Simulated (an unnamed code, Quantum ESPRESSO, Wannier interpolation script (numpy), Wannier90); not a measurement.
# free-standing square Rh monolayer, spacing 2.74 A: intrinsic Hall effects, part 2 of 3

How large a transverse current does the Berry curvature of free-standing square Rh monolayer, spacing 2.74 A drive, and how does it follow the filling?

Quantum ESPRESSO and Wannier90; PBE, plane waves, spinors with spin–orbit coupling; Wannier interpolation.

So far. Step 2 (SCF on spinors): The run ends ferromagnetic, in the typed pattern.

**7. Check of the interpolation**

Level of this step: PBE plane-wave DFT on spinors with spin-orbit coupling, PseudoDojo norm-conserving fully relativistic potentials; Wannier interpolation (Wannier90).

Before any sum the model is held against the path.

w.win reads:

```
(the same file with)
geninterp = true
```

The run is started by

```bash
$ OMP_NUM_THREADS=1 postw90.x w > geninterp.out
```

The program printed:

```text
[excerpt: banners, tables of k-points and intermediate centres left out]
                                    SYSTEM
                                    ------
                              Lattice Vectors (Ang)
                    a_1     2.740000   0.000000   0.000000
                    a_2     0.000000   2.740000   0.000000
                    a_3     0.000000   0.000000  14.000000
                   Unit Cell Volume:     105.10640  (Ang^3)
                        Reciprocal-Space Vectors (Ang^-1)
                    b_1     2.293133   0.000000   0.000000
                    b_2     0.000000   2.293133   0.000000
                    b_3     0.000000   0.000000   0.448799
 *----------------------------------------------------------------------------*
 |   Site       Fractional Coordinate          Cartesian Coordinate (Ang)     |
 +----------------------------------------------------------------------------+
 | rh   1   0.00000   0.00000   0.50000   |    0.00000   0.00000   7.00000    |
 *----------------------------------------------------------------------------*
 *-------------------------------- POSTW90 -----------------------------------*
 |  Number of Wannier Functions               :                18             |
 |  Number of electrons per state             :                 1             |
 |  Scissor shift applied to conduction bands :             0.000             |
 |  Number of valence bands                   :       not defined             |
 |  Fermi energy (eV)                         :             0.000             |
 |  Output verbosity (1=low, 5=high)          :                 1             |
 |  Timing Level (1=low, 5=high)              :                 1             |
 |  Optimisation (0=memory, 3=speed)          :                 3             |
[... cut ...]
 *----------------------------------------------------------------------------*
 *----------------------------------------------------------------------------*
 *------------------------Generic Band Interpolation--------------------------*
 |  Compute Properties at given k-points      :                 T             |
 |  Calculate band gradients                  :                 F             |
 |  Write data into a single file             :                 T             |
 *----------------------------------------------------------------------------*
 *---------------------------------- K-MESH ----------------------------------*
 +----------------------------------------------------------------------------+
 |                    Distance to Nearest-Neighbour Shells                    |
 |                    ------------------------------------                    |
 |          Shell             Distance (Ang^-1)          Multiplicity         |
 |          -----             -----------------          ------------         |
 +----------------------------------------------------------------------------+
 | The b-vectors are chosen automatically                                     |
 | The following shells are used:                       1,  2                 |
 +----------------------------------------------------------------------------+
 |                        Shell   # Nearest-Neighbours                        |
 |                        -----   --------------------                        |
 |                          1               2                                 |
 |                          2               4                                 |
 +----------------------------------------------------------------------------+
 | Completeness relation is fully satisfied [Eq. (B1), PRB 56, 12847 (1997)]  |
 +----------------------------------------------------------------------------+
 |                  b_k Vectors (Ang^-1) and Weights (Ang^2)                  |
 |                  ----------------------------------------                  |
 |            No.         b_k(x)      b_k(y)      b_k(z)        w_b           |
 |            ---        --------------------------------     --------        |
 +----------------------------------------------------------------------------+
 |                           b_k Directions (Ang^-1)                          |
 |                           -----------------------                          |
 |            No.           x           y           z                         |
 |            ---        --------------------------------                     |
 +----------------------------------------------------------------------------+
 Reading restart information from file w.chk :
 written on   at 22:22:07 ... done
 *---------------------------------------------------------------------------*
 |                      Generic Band Interpolation routines                  |
 *---------------------------------------------------------------------------*
 |                                All done.                                  |
 *---------------------------------------------------------------------------*
 All done: postw90 exiting
```

On 1 MPI rank of Arm Neoverse V1, shared host.

Wannier model against the run's bands. Electronic bands along the path, in eV, zero at the Fermi level; # counts the bands kept:

```csv
point,#6,#7,#8,#9,#10,#11,#12,#13
Γ,-1.00,-0.60,-0.54,-0.07,0.41,0.61,1.18,1.77
halfway,-1.28,-0.99,-0.71,-0.60,-0.35,0.43,0.61,5.84
X,-1.02,-0.47,-0.23,0.07,0.71,2.65,2.71,5.15
halfway,-1.46,-0.78,-0.64,-0.39,0.33,4.89,5.12,5.52
M,-1.19,-0.73,0.40,1.24,2.00,7.30,7.52,7.77
halfway,-1.46,-1.29,-0.92,-0.41,-0.37,0.16,0.74,8.38
Γ,-1.00,-0.60,-0.54,-0.07,0.41,0.61,1.18,1.77
```

The same for DFT:

```csv
point,#6,#7,#8,#9,#10,#11,#12,#13
Γ,-1.00,-0.60,-0.54,-0.07,0.41,0.61,1.18,1.77
X,-1.01,-0.47,-0.23,0.08,0.71,2.22,2.27,5.08
M,-1.19,-0.73,0.41,1.24,2.00,6.74,6.94,7.17
Γ,-1.00,-0.60,-0.54,-0.07,0.41,0.61,1.18,1.77
```

Numbers from this step:

```yaml
miss_along_the_path_near_the_fermi_energy_r_m_s: 0.0189 eV
miss_along_the_path_near_the_fermi_energy_largest: 0.1427 eV
```

**8. Hall conductivity by postw90**

postw90 sums the same curvature point by point at zero temperature, here on a coarse mesh as a check of size and sign.

w.win reads:

```
(the same file with)
berry = true
berry_task = ahc
berry_kmesh = 55 55 1
berry_curv_adpt_kmesh = 5
berry_curv_adpt_kmesh_thresh = 50
fermi_energy_min = -2.6253
fermi_energy_max = -0.6253
fermi_energy_step = 0.1
```

The run is started by

```bash
$ OMP_NUM_THREADS=1 mpirun -n 2 postw90.x w > ahc.out
```

The program printed:

```text
[excerpt: banners, tables of k-points and intermediate centres left out]
                                    SYSTEM
                                    ------
                              Lattice Vectors (Ang)
                    a_1     2.740000   0.000000   0.000000
                    a_2     0.000000   2.740000   0.000000
                    a_3     0.000000   0.000000  14.000000
                   Unit Cell Volume:     105.10640  (Ang^3)
                        Reciprocal-Space Vectors (Ang^-1)
                    b_1     2.293133   0.000000   0.000000
                    b_2     0.000000   2.293133   0.000000
                    b_3     0.000000   0.000000   0.448799
 *----------------------------------------------------------------------------*
 |   Site       Fractional Coordinate          Cartesian Coordinate (Ang)     |
 +----------------------------------------------------------------------------+
 | rh   1   0.00000   0.00000   0.50000   |    0.00000   0.00000   7.00000    |
 *----------------------------------------------------------------------------*
 *-------------------------------- POSTW90 -----------------------------------*
 |  Number of Wannier Functions               :                18             |
 |  Number of electrons per state             :                 1             |
 |  Scissor shift applied to conduction bands :             0.000             |
 |  Number of valence bands                   :       not defined             |
 |  Fermi energy     :      21 steps from   -2.625 to   -0.625 eV             |
 |  Output verbosity (1=low, 5=high)          :                 1             |
 |  Timing Level (1=low, 5=high)              :                 1             |
 |  Optimisation (0=memory, 3=speed)          :                 3             |
[... cut ...]
 ==========     0.0000    -0.0000   354.9859
 Fermi energy (ev):   -1.6253
  Points triggering refinement:   16( 0.53%)
 AHC (S/cm)       x          y          z
 ==========     0.0000    -0.0000    26.4097
 Fermi energy (ev):   -1.5253
  Points triggering refinement:   16( 0.53%)
 AHC (S/cm)       x          y          z
 ==========    -0.0000    -0.0000   318.8780
 Fermi energy (ev):   -1.4253
  Points triggering refinement:    0( 0.00%)
 AHC (S/cm)       x          y          z
 ==========    -0.0000    -0.0000   135.2698
 Fermi energy (ev):   -1.3253
  Points triggering refinement:    0( 0.00%)
 AHC (S/cm)       x          y          z
 ==========    -0.0000    -0.0000   167.1972
 Fermi energy (ev):   -1.2253
  Points triggering refinement:    0( 0.00%)
 AHC (S/cm)       x          y          z
 ==========    -0.0000    -0.0000   230.2601
 Fermi energy (ev):   -1.1253
  Points triggering refinement:    0( 0.00%)
 AHC (S/cm)       x          y          z
 ==========     0.0000     0.0000   210.2333
 Fermi energy (ev):   -1.0253
  Points triggering refinement:   16( 0.53%)
 AHC (S/cm)       x          y          z
 ==========     0.0000     0.0000    72.9299
 Fermi energy (ev):   -0.9253
  Points triggering refinement:    0( 0.00%)
 AHC (S/cm)       x          y          z
 ==========     0.0000     0.0000    22.8883
 Fermi energy (ev):   -0.8253
  Points triggering refinement:    0( 0.00%)
 AHC (S/cm)       x          y          z
 ==========     0.0000     0.0000    16.8730
 Fermi energy (ev):   -0.7253
  Points triggering refinement:    0( 0.00%)
 AHC (S/cm)       x          y          z
 ==========     0.0000     0.0000    15.4389
 Fermi energy (ev):   -0.6253
  Points triggering refinement:    0( 0.00%)
 AHC (S/cm)       x          y          z
 ==========     0.0000     0.0000    11.6939
 All done: postw90 exiting
```

Hardware: 2 MPI ranks.

T = 0 K, mesh [55, 55, 1]. The anomalous Hall conductivity, xy by shift of the Fermi energy, zero at the Fermi energy typed for the model:

```csv
shift of the Fermi energy (eV),"anomalous Hall conductivity, xy (e²/h)"
-1.000,-1.01
-0.900,-1.58
-0.800,-1.17
-0.700,-1.28
-0.600,-2.50
-0.500,-0.149
-0.400,0.223
-0.300,0.777
-0.200,1.32
-0.100,1.28
0.000,0.095
0.100,1.15
0.200,0.489
0.300,0.604
0.400,0.832
0.500,0.76
0.600,0.263
0.700,0.083
0.800,0.061
0.900,0.056
1.000,0.042
```

The scan is centred on the Fermi energy typed for the model. At zero temperature and on this coarse mesh it is a rough check: at zero shift it gives 0.095 against 0.842 from the script's dense sum, whose Fermi energy is moved by -60 meV.

[end of part 2 of 3]

[Logs and program files are shortened in this print: banners, set-up blocks, solver, clock and traceback lines can be left out without a mark of their own.]

[Logs are printed without paths, hosts, clocks, repeated set-up lines and the standing remarks that a program may print on its own settings, such as how far it seeks lower states.]

[Hosts, paths, dates, database ids (printed as entryN), source tags and the programs' standing remarks are cut or masked in the printed files.]

[Where a cell is said to come from a database of computed structures, the database is the Materials Project.]

[Lattice constants of own cells that a recipe calls measured were typed without a cited source.]

[This study's Quantum ESPRESSO runs used version 7.5.]
